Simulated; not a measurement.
# Decaying states in the gap of CdPbBr4

Aim: relax a made-up compound, CdPbBr4, and see how good a tunnel barrier it would be. It is built by putting Pb for part of the Cd in the CdBr2 structure of space group R-3m, with the volume rescaled by atomic radii. The parent structure comes from the Materials Project.

Method: PBE DFT, plane waves, PAW files, in the first sound run; inputs show where later runs differ.

The structure was built from a prototype and need not be the compound's stable phase.

## (1) The starting structure

The structure is trigonal, space group R-3m (No. 166). Conventional cell: a = 4.025 Å, b = 4.025 Å, c = 39.748 Å, α = 90.00°, β = 90.00°, γ = 120.00°. Nearest to Cd lie 6 Br at 2.80 Å. Nearest to Pb lie 6 Br at 2.80 Å. Nearest to Br lie 3 Pb at 2.80 Å. Br has 3 Cd at 2.80 Å nearest. It derives from CdBr2. Pb for part of the Cd in the CdBr2 structure of space group R-3m. Farther neighbours and most contacts between anions are not listed.

## (2) Relaxing the new crystal

The substituted atoms don't fit the parent's cell, so cell and atoms relax together. A small smearing keeps the run stable in case the gap closes on the way.

input.yaml

```yaml
crystal:
  lattice:
    - [2.0125771421, 1.1619619548, 13.2493105456]
    - [-2.0125771421, 1.1619619548, 13.2493105456]
    - [0.0, -2.3239239095, 13.2493105456]
  atoms:
    - { symbol: Cd, position: [0.0, 0.0, 0.0] }
    - { symbol: Pb, position: [0.5, 0.5, 0.5] }
    - { symbol: Br, position: [0.20607552, 0.20607552, 0.20607552] }
    - { symbol: Br, position: [0.79392448, 0.79392448, 0.79392448] }
    - { symbol: Br, position: [0.62725662, 0.62725662, 0.62725662] }
    - { symbol: Br, position: [0.37274338, 0.37274338, 0.37274338] }
kpoints:
  mp_grid: { grid: [6, 6, 6] }
scf:
  occupations: { method: gaussian, width: 0.03 }
hamiltonian:
  xc: pbe
output:
  forces: true
  stress: true
relax:
  f_tol: 0.02
  max_steps: 60
  cell: {}
```

Run with:

```
$ dft run input.yaml --threads 2 --pin off --max-ram 4096MiB --backend cpu --events-out ev --progress --plain --runs-dir out
```

Numbers of over 12 decimals in the logs are rounded to 6 here.

The log of the run:

```text
basis.fft_grid_basis auto: the FFT boxes are laid along the combinations [[1, 0, -1], [0, 1, -1], [0, 0, 1]] of the cell's own vectors, 4.025, 4.025 and 13.452 Å long. The dense box has 27×27×90 points. Along the cell's own vectors, as sized, it would have 90×90×90, 11.11 times as many. Of the 12 symmetry operations that the crystal satisfies within crystal.symmetry.tolerance (time reversal apart; of a slab, those th [...]
Engine: dft, x86_64-unknown-linux-gnu
Pseudopotentials: kind: paw
Pseudopotential: Cd, paw, valence charge 20, recommended cutoff 420 eV (normal), Cd.paw
Pseudopotential: Pb, paw, valence charge 14, recommended cutoff 420 eV (normal), Pb.paw
Pseudopotential: Br, paw, valence charge 7, recommended cutoff 420 eV (normal), Br.paw
Functional definition: PBE
  parameter kappa = 0.804
  parameter beta = 0.066725
  exchange = pbe_x(kappa = kappa, mu = beta*pi^2/3)
  correlation = pbe_c(beta = beta)
Crystal: 6 atoms, lattice volume = 185.904 Å³
Basis set: ecut = 420 eV, 3663 PW (Γ), FFT grids on a1−a3, a2−a3, a3, exchange–correlation on 54×54×180 points (8 copies of the dense FFT grid, shifted against one another)
Bands: 38, of which v1, the nominal top of the filled ones, is band 31 counted from 1 (30 counted from 0)
Symmetry: 12 space group operations
Space group: R-3m (ITA 166), of the structure as read, at distance tolerance 5.7e-5 Å
k-points: 32 of 216
Non-local potential: Cd, projectors of the file, l = 0: 3, l = 1: 2, l = 2: 2, l = 3: 1
Non-local potential: Pb, projectors of the file, l = 0: 2, l = 1: 2, l = 2: 2, l = 3: 2
Non-local potential: Br, projectors of the file, l = 0: 2, l = 1: 2, l = 2: 2
PAW form: soft (Blöchl's): semilocal exchange-correlation on the pseudo side does not see the compensation charge
PAW one-centre angular grid: Cd, 590 points (default); XC on 64 Gauss nodes
PAW one-centre angular grid: Pb, 590 points (default); XC on 64 Gauss nodes
PAW one-centre angular grid: Br, 110 points (default); XC on 64 Gauss nodes
Initial density: superposition of atomic densities (neutral atoms: chi_scale 0, normalization atom), corrected by the library's trained network
Initial wavefunctions: pseudopotential atomic-orbital guess
Functional: x = pbe(κ = 0.804, μ = 0.219515), c = pbe(β = 0.066725)
SCF iter   1: F=—  HF=-31298.022510 eV  |F-HF|=—  |Δ(HF+E_count)|=         —  Δρ=1.12e-3  dr2=1.15e-2  ethr=1.77e-3  ⟨swp⟩=9.1  Hψ=6091  notcnv=0  defer=3
preconditioner: auto → Resta (q_TF=auto, 2.272 Å⁻¹)  ε∞=3.4  [insulator: Δε(μ)=2.248 eV  Ē_g=12.990 eV  σ=0.030 eV  W_gap=1.00  n_scr=44 (ndim 8)  ℏωp=20.0 eV  f_vac=0.122  D(μ)=0.00/eV (n_scr^D=0)  ε∞_Penn≈3.4]
SCF iter   2: F=—  HF=-31298.026889 eV  |F-HF|=—  |Δ(HF+E_count)|=   4.38e-3  Δρ=7.21e-4  dr2=3.55e-3  ethr=1.86e-5  ⟨swp⟩=2.3  Hψ=2429  notcnv=0  defer=47
SCF iter   3: F=—  HF=-31298.025793 eV  |F-HF|=—  |Δ(HF+E_count)|=   1.10e-3  Δρ=3.29e-4  dr2=1.15e-3  ethr=5.73e-6  ⟨swp⟩=2.0  Hψ=1484  notcnv=0  defer=47
SCF iter   4: F=—  HF=-31298.025337 eV  |F-HF|=—  |Δ(HF+E_count)|=   4.57e-4  Δρ=1.61e-4  dr2=1.36e-4  ethr=1.85e-6  ⟨swp⟩=2.0  Hψ=1610  notcnv=0  defer=47
SCF iter   5: F=—  HF=-31298.025304 eV  |F-HF|=—  |Δ(HF+E_count)|=   3.24e-5  Δρ=1.00e-4  dr2=2.10e-5  ethr=2.20e-7  ⟨swp⟩=2.0  Hψ=1804  notcnv=0  defer=47
SCF iter   6: F=—  HF=-31298.025348 eV  |F-HF|=—  |Δ(HF+E_count)|=   4.37e-5  Δρ=2.66e-5  dr2=1.64e-6  ethr=3.39e-8  ⟨swp⟩=2.1  Hψ=2106  notcnv=0  defer=50
SCF iter   7: F=-31298.025349 eV  HF=-31298.025349 eV  |F-HF|=3.81e-8  |Δ(HF+E_count)|=   7.35e-7  Δρ=6.39e-6  dr2=8.57e-8  ethr=1.61e-10  ⟨swp⟩=4.4  Hψ=5874  notcnv=0
SCF 1 converged in 7 iterations: F = -31298.025349 eV  dr2 = 8.57e-8
  greatest PAW one-centre occupation: 1.000 electrons in one spin orbital (limit 2), on the Cd atom at site 0 (counted from 0), in its partial waves of l = 0
relax step   1: F+E_penalty+E_count = -31298.02534890 eV  Δ(F+E_penalty+E_count) = +0.000e0 eV  max|allowed force component| = 2.143e0 eV/Å  Δτ_max = 0.0000 Å  P = +7.376 GPa  Ω = 185.904 Å³  (7 SCF iters, dr2 threshold 1.00e-7 eV, accepted)
Crystal: 6 atoms, lattice volume = 198.311 Å³
Basis set: ecut = 420 eV, 3837 PW (Γ), FFT grids on a1−a3, a2−a3, a3, exchange–correlation on 54×54×180 points (8 copies of the dense FFT grid, shifted against one another)
Initial density: handed on by an earlier stage of this run
Initial wavefunctions: those handed on with the density
iter 1 solved again at ethr=1.70e-4 eV; its pass at ethr=3.10e-3 eV (dr2=1.05e-1 eV) is discarded
SCF iter   1: F=—  HF=-31298.865196 eV  |F-HF|=—  |Δ(HF+E_count)|=         —  Δρ=3.91e-3  dr2=1.03e-1  ethr=1.70e-4  ⟨swp⟩=2.1  Hψ=6979  notcnv=0
preconditioner: auto → Resta (q_TF=auto, 2.248 Å⁻¹)  ε∞=3.4  [insulator: Δε(μ)=2.688 eV  Ē_g=12.512 eV  σ=0.030 eV  W_gap=1.00  n_scr=44 (ndim 8)  ℏωp=19.4 eV  f_vac=0.113  D(μ)=0.00/eV (n_scr^D=0)  ε∞_Penn≈3.4]
SCF iter   2: F=—  HF=-31298.839861 eV  |F-HF|=—  |Δ(HF+E_count)|=   2.53e-2  Δρ=2.02e-3  dr2=2.22e-2  ethr=1.67e-4  ⟨swp⟩=2.6  Hψ=1815  notcnv=0
SCF iter   3: F=—  HF=-31298.833436 eV  |F-HF|=—  |Δ(HF+E_count)|=   6.42e-3  Δρ=5.86e-4  dr2=2.63e-3  ethr=3.58e-5  ⟨swp⟩=2.0  Hψ=2028  notcnv=0  defer=72
SCF iter   4: F=—  HF=-31298.832677 eV  |F-HF|=—  |Δ(HF+E_count)|=   7.59e-4  Δρ=2.63e-4  dr2=3.24e-4  ethr=4.24e-6  ⟨swp⟩=2.1  Hψ=1718  notcnv=0  defer=72
SCF iter   5: F=—  HF=-31298.832701 eV  |F-HF|=—  |Δ(HF+E_count)|=   2.35e-5  Δρ=1.46e-4  dr2=4.31e-5  ethr=5.23e-7  ⟨swp⟩=2.0  Hψ=2104  notcnv=0  defer=72
SCF iter   6: F=—  HF=-31298.832700 eV  |F-HF|=—  |Δ(HF+E_count)|=   6.68e-7  Δρ=2.95e-5  dr2=2.09e-6  ethr=6.95e-8  ⟨swp⟩=2.6  Hψ=2147  notcnv=0  defer=72
SCF iter   7: F=-31298.832702 eV  HF=-31298.832702 eV  |F-HF|=1.16e-7  |Δ(HF+E_count)|=   1.66e-6  Δρ=7.67e-6  dr2=1.51e-7  ethr=9.68e-10  ⟨swp⟩=5.0  Hψ=4587  notcnv=0
SCF 2 converged in 7 iterations: F = -31298.832702 eV  dr2 = 1.51e-7
relax step   2: F+E_penalty+E_count = -31298.83270179 eV  Δ(F+E_penalty+E_count) = -8.074e-1 eV  max|allowed force component| = 3.603e-1 eV/Å  Δτ_max = 0.1960 Å  P = +1.584 GPa  Ω = 198.311 Å³  energy of the carried Pulay correction = -1.575e-3 eV  (7 SCF iters, dr2 threshold 6.00e-7 eV, accepted)
Crystal: 6 atoms, lattice volume = 216.357 Å³
Basis set: ecut = 420 eV, 4241 PW (Γ), FFT grids on a1−a3, a2−a3, a3, exchange–correlation on 54×54×180 points (8 copies of the dense FFT grid, shifted against one another)
iter 1 solved again at ethr=2.75e-4 eV; its pass at ethr=3.10e-3 eV (dr2=1.70e-1 eV) is discarded
SCF iter   1: F=—  HF=-31298.975676 eV  |F-HF|=—  |Δ(HF+E_count)|=         —  Δρ=4.69e-3  dr2=1.68e-1  ethr=2.75e-4  ⟨swp⟩=2.2  Hψ=6759  notcnv=0
preconditioner: auto → Resta (q_TF=auto, 2.215 Å⁻¹)  ε∞=3.2  [insulator: Δε(μ)=2.806 eV  Ē_g=12.401 eV  σ=0.030 eV  W_gap=1.00  n_scr=44 (ndim 8)  ℏωp=18.6 eV  f_vac=0.186  D(μ)=0.00/eV (n_scr^D=0)  ε∞_Penn≈3.2]
SCF iter   2: F=—  HF=-31298.931668 eV  |F-HF|=—  |Δ(HF+E_count)|=   4.40e-2  Δρ=2.19e-3  dr2=3.02e-2  ethr=2.71e-4  ⟨swp⟩=2.9  Hψ=1934  notcnv=0
SCF iter   3: F=—  HF=-31298.922350 eV  |F-HF|=—  |Δ(HF+E_count)|=   9.32e-3  Δρ=6.79e-4  dr2=4.13e-3  ethr=4.87e-5  ⟨swp⟩=2.2  Hψ=1894  notcnv=0  defer=56
SCF iter   4: F=—  HF=-31298.920922 eV  |F-HF|=—  |Δ(HF+E_count)|=   1.43e-3  Δρ=3.56e-4  dr2=6.49e-4  ethr=6.65e-6  ⟨swp⟩=2.0  Hψ=1771  notcnv=0  defer=56
SCF iter   5: F=—  HF=-31298.920730 eV  |F-HF|=—  |Δ(HF+E_count)|=   1.92e-4  Δρ=1.50e-4  dr2=7.70e-5  ethr=1.05e-6  ⟨swp⟩=2.0  Hψ=1908  notcnv=0  defer=56
SCF iter   6: F=—  HF=-31298.920781 eV  |F-HF|=—  |Δ(HF+E_count)|=   5.16e-5  Δρ=3.16e-5  dr2=3.82e-6  ethr=1.24e-7  ⟨swp⟩=2.0  Hψ=1720  notcnv=0  defer=56
SCF iter   7: F=-31298.920784 eV  HF=-31298.920784 eV  |F-HF|=6.37e-8  |Δ(HF+E_count)|=   2.21e-6  Δρ=1.02e-5  dr2=4.11e-7  ethr=9.68e-10  ⟨swp⟩=5.1  Hψ=4736  notcnv=0
SCF 3 converged in 7 iterations: F = -31298.920784 eV  dr2 = 4.11e-7
relax step   3: F+E_penalty+E_count = -31298.92078367 eV  Δ(F+E_penalty+E_count) = -8.808e-2 eV  max|allowed force component| = 2.245e-1 eV/Å  Δτ_max = 0.1817 Å  P = +0.682 GPa  Ω = 216.357 Å³  energy of the carried Pulay correction = -3.593e-3 eV  (7 SCF iters, dr2 threshold 6.00e-7 eV, accepted)
[...]
relax step   4: F+E_penalty+E_count = -31298.93565840 eV  Δ(F+E_penalty+E_count) = -1.487e-2 eV  max|allowed force component| = 1.923e-2 eV/Å  Δτ_max = 0.0316 Å  P = +0.098 GPa  Ω = 218.108 Å³  energy of the carried Pulay correction = -3.774e-3 eV  (5 SCF iters, dr2 threshold 6.00e-7 eV, accepted)
[...]
relax step   5: F+E_penalty+E_count = -31298.93640398 eV  Δ(F+E_penalty+E_count) = -7.456e-4 eV  max|allowed force component| = 9.547e-3 eV/Å  Δτ_max = 0.0067 Å  P = -0.007 GPa  Ω = 219.596 Å³  energy of the carried Pulay correction = -3.926e-3 eV  (6 SCF iters, dr2 threshold 7.93e-8 eV, accepted)
[...]
relax step   6: F+E_penalty+E_count = -31298.93701235 eV  Δ(F+E_penalty+E_count) = -6.084e-4 eV  max|allowed force component| = 1.724e-2 eV/Å  Δτ_max = 0.0146 Å  P = -0.068 GPa  Ω = 221.781 Å³  energy of the carried Pulay correction = -4.146e-3 eV  (7 SCF iters, dr2 threshold 8.19e-9 eV, accepted)
[...]
relax step   7: F+E_penalty+E_count = -31298.93746920 eV  Δ(F+E_penalty+E_count) = -4.568e-4 eV  max|allowed force component| = 8.160e-3 eV/Å  Δτ_max = 0.0103 Å  P = -0.011 GPa  Ω = 222.646 Å³  energy of the carried Pulay correction = -4.232e-3 eV  (6 SCF iters, dr2 threshold 2.02e-8 eV, accepted)
[...]
relax step   8: F+E_penalty+E_count = -31298.93750114 eV  Δ(F+E_penalty+E_count) = -3.194e-5 eV  max|allowed force component| = 9.009e-4 eV/Å  Δτ_max = 0.0124 Å  P = +0.006 GPa  Ω = 224.162 Å³  energy of the carried Pulay correction = -4.382e-3 eV  (9 SCF iters, accepted)
Basis set: ecut = 420 eV, 4351 PW (Γ), FFT grids on a1−a3, a2−a3, a3, exchange–correlation on 60×60×200 points (8 copies of the dense FFT grid, shifted against one another)
Initial wavefunctions: pseudopotential atomic-orbital guess (no wavefunctions were taken with the density)
iter 1 solved again at ethr=3.86e-6 eV; its pass at ethr=3.10e-3 eV (dr2=2.39e-3 eV) is discarded
SCF iter   1: F=—  HF=-31298.941200 eV  |F-HF|=—  |Δ(HF+E_count)|=         —  Δρ=1.57e-4  dr2=9.25e-6  ethr=3.86e-6  ⟨swp⟩=3.3  Hψ=9146  notcnv=0
eigensolver tolerance schedule: the retry pair's looser diagonalisation over-reported the residual by 257.77 of it (diagonalisation noise at 0.47 of the residual, at the tolerance the schedule requests for it); recorded, not acted on — ethr = c·dr2/N_el stays at c = 1.0e-1
preconditioner: auto → Resta (q_TF=auto, 2.202 Å⁻¹)  ε∞=3.2  [insulator: Δε(μ)=2.473 eV  Ē_g=12.422 eV  σ=0.030 eV  W_gap=1.00  n_scr=46 (ndim 8)  ℏωp=18.2 eV  f_vac=0.196  D(μ)=0.00/eV (n_scr^D=0)  ε∞_Penn≈3.2]
SCF iter   2: F=—  HF=-31298.941238 eV  |F-HF|=—  |Δ(HF+E_count)|=   3.78e-5  Δρ=7.64e-5  dr2=2.14e-6  ethr=1.49e-8  ⟨swp⟩=2.9  Hψ=2317  notcnv=0
SCF iter   3: F=—  HF=-31298.940944 eV  |F-HF|=—  |Δ(HF+E_count)|=   2.95e-4  Δρ=1.54e-5  dr2=1.04e-7  ethr=3.46e-9  ⟨swp⟩=2.5  Hψ=2157  notcnv=0
SCF iter   4: F=—  HF=-31298.940944 eV  |F-HF|=—  |Δ(HF+E_count)|=   3.64e-7  Δρ=2.06e-6  dr2=2.53e-9  ethr=1.67e-10  ⟨swp⟩=2.4  Hψ=2197  notcnv=0
SCF iter   5: F=—  HF=-31298.940944 eV  |F-HF|=—  |Δ(HF+E_count)|=   4.91e-9  Δρ=2.92e-7  dr2=9.67e-11  ethr=4.08e-12  ⟨swp⟩=3.4  Hψ=2352  notcnv=0
SCF iter   6: F=-31298.940944 eV  HF=-31298.940944 eV  |F-HF|=7.28e-12  |Δ(HF+E_count)|=  2.26e-10  Δρ=7.02e-8  dr2=1.55e-11  ethr=1.00e-12  ⟨swp⟩=5.0  Hψ=4530  notcnv=0
SCF 9 converged in 6 iterations: F = -31298.940944 eV  dr2 = 1.55e-11
relax step   9: F+E_penalty+E_count = -31298.94094400 eV  Δ(F+E_penalty+E_count) = -3.443e-3 eV  max|allowed force component| = 7.812e-4 eV/Å  Δτ_max = 0.0000 Å  P = +0.012 GPa  Ω = 224.162 Å³  stress off target by 2.25e-2 GPa  SCF on the basis re-selected at this cell (its energy is not comparable with the rows above)  (6 SCF iters)
basis re-selected at this cell: Δ(F+E_penalty+E_count) = -3.443e-3 eV, ΔP = +0.006 GPa vs the last step (what re-selecting the basis moved, of the pressure what is left beyond the Pulay correction that the steps carried, after the strain that the cell walked since its last selection, with what the two solves' SCF thresholds leave and, on support functions, any second-order correction that the steps lacked; it is no measure of the basis error at this ecutwfc). The dense FFT grid was sized anew with the basis: this SCF ran on 30×30×100 points, the steps before it on 27×27×90, so part of this shift can come from that change (see relax.cell in the input reference). [rest of the remark cut]
SCF converged after 6 iterations
Free energy (F): -31298.940944 eV
Harris-Foulkes:  -31298.940944 eV  (|F-HF|=7.28e-12)
Internal energy: -31298.940944 eV  (E = F + TS)
E sigma→0 (E₀):  -31298.940944 eV
Fermi energy:    3.481627 eV
--- Per-component energies (eV) ---
  E_band       = -820.382932
  E_kinetic    = 1320.878885
  E_local      = -8601.174155  (includes V_loc(G=0)·N_el)
  E_nonlocal   = 665.908901
  E_hartree    = 3738.580478
  E_xc         = -1452.853988
  E_vxc        = -764.469552  (∫ρ·V_xc dr)
  E_paw        = -23474.159586  (= ΣΔE_a)
  E_vpaw       = -918.688255  (= ΣTr[D̂ρ^β])
  E_aug_tail   = 0.000060  (compensation charges beyond the density's cutoff)
  E_ewald      = -3496.121539
  E_smearing   = -0.000000  (= −TS)
  E_closure    = 0.000000  (closes the sum)
  Σ components = -31298.940944   (vs F -31298.940944, Δ=0.00e0)
--- Forces (eV/Å), atoms counted from 1 ---
  atom   1  Cd     0.00000000     0.00000000     0.00000000
  atom   2  Pb     0.00000000     0.00000000     0.00000000
  atom   3  Br     0.00000000     0.00000000     0.00059639
  atom   4  Br     0.00000000    -0.00000000    -0.00059639
  atom   5  Br     0.00000000    -0.00000000    -0.00078119
  atom   6  Br     0.00000000     0.00000000     0.00078119
  max |Σ_I F_I| component: 1.08e-19 eV/Å
--- Stress (GPa, compression-positive) ---
        0.006512       0.000000       0.000000
        0.000000       0.006512       0.000000
        0.000000       0.000000       0.022466
  P = ⅓ Tr σ = 0.0118 GPa (0.118 kbar)
--- Relaxed structure (8 steps of the walk, 8 accepted, 1 SCFs on fresh bases) ---
  F+E_penalty+E_count = -31298.94094400 eV   max|allowed force component| = 7.812e-4 eV/Å   (the final SCF, on the basis selected at the relaxed cell)
  cell:  # Å, volume = 224.1620 Å³
    - [2.121593, 1.224902, 14.376305]
    - [-2.121593, 1.224902, 14.376305]
    - [0, -2.449804, 14.376305]
  atoms:
    - { symbol: Cd, position: [0, 0, 0] }
    - { symbol: Pb, position: [0.5, 0.5, 0.500000] }
    - { symbol: Br, position: [0.208595, 0.208595, 0.208595] }
    - { symbol: Br, position: [0.791405, 0.791405, 0.791405] }
    - { symbol: Br, position: [0.632353, 0.632353, 0.632353] }
    - { symbol: Br, position: [0.367647, 0.367647, 0.367647] }
```

Run time: 29 s. Hardware: 2 threads of Intel Xeon Platinum 8488C (Sapphire Rapids), shared host; peak memory 0.65 GiB; 57 s of CPU time.

Relaxation path:

```tsv
step	energy less that of the first step (eV)	largest force component (eV/Å)	pressure (GPa)	volume (Å³)
1	0.0000	2.1430	7.38	185.90
2	-0.8074	0.3603	1.58	198.31
3	-0.8954	0.2245	0.68	216.36
4	-0.9103	0.0192	0.10	218.11
5	-0.9111	0.0095	-0.01	219.60
6	-0.9117	0.0172	-0.07	221.78
7	-0.9121	0.0082	-0.01	222.65
8	-0.9122	0.0009	0.01	224.16
9*	-0.9156	0.0008	0.01	224.16
```

Relaxation steps marked * repeat the geometry before them on a plane-wave basis chosen anew for their cell, so energy and pressure can jump there.

Forces are held to the 12 operations that the run works with; a distortion that breaks them can't arise in this run.

```tsv
conventional cell, symmetrised	before	after	change
a (Å)	4.025	4.243	+5.4 %
b (Å)	4.025	4.243	+5.4 %
c (Å)	39.748	43.129	+8.5 %
volume (Å³/atom)	30.98	37.36	+20.6 %
```

The atoms that moved most (Å, as changes of fractional coordinates times the final cell):

```tsv
atom	dx	dy	dz	length
Br5	0.000	0.000	0.220	0.220
Br6	0.000	0.000	-0.220	0.220
Br3	0.000	0.000	0.109	0.109
Br4	0.000	0.000	-0.109	0.109
```

Numbers from this step:

| Item | Value |
| --- | --- |
| free energy | -31298.9409 eV |
| Fermi energy | 3.482 eV |
| pressure | 0.01183 GPa |

The largest force component on a free atom ends at 7.8e-4 eV/Å.

[end of part 1 of 2]

[Logs are printed without paths, hosts, clocks, repeated set-up lines and the standing remarks that a program may print on its own settings, such as how far it seeks lower states.]

[Hosts, paths, dates, database ids (printed as entryN), source tags and the programs' standing remarks are cut or masked in the printed files.]
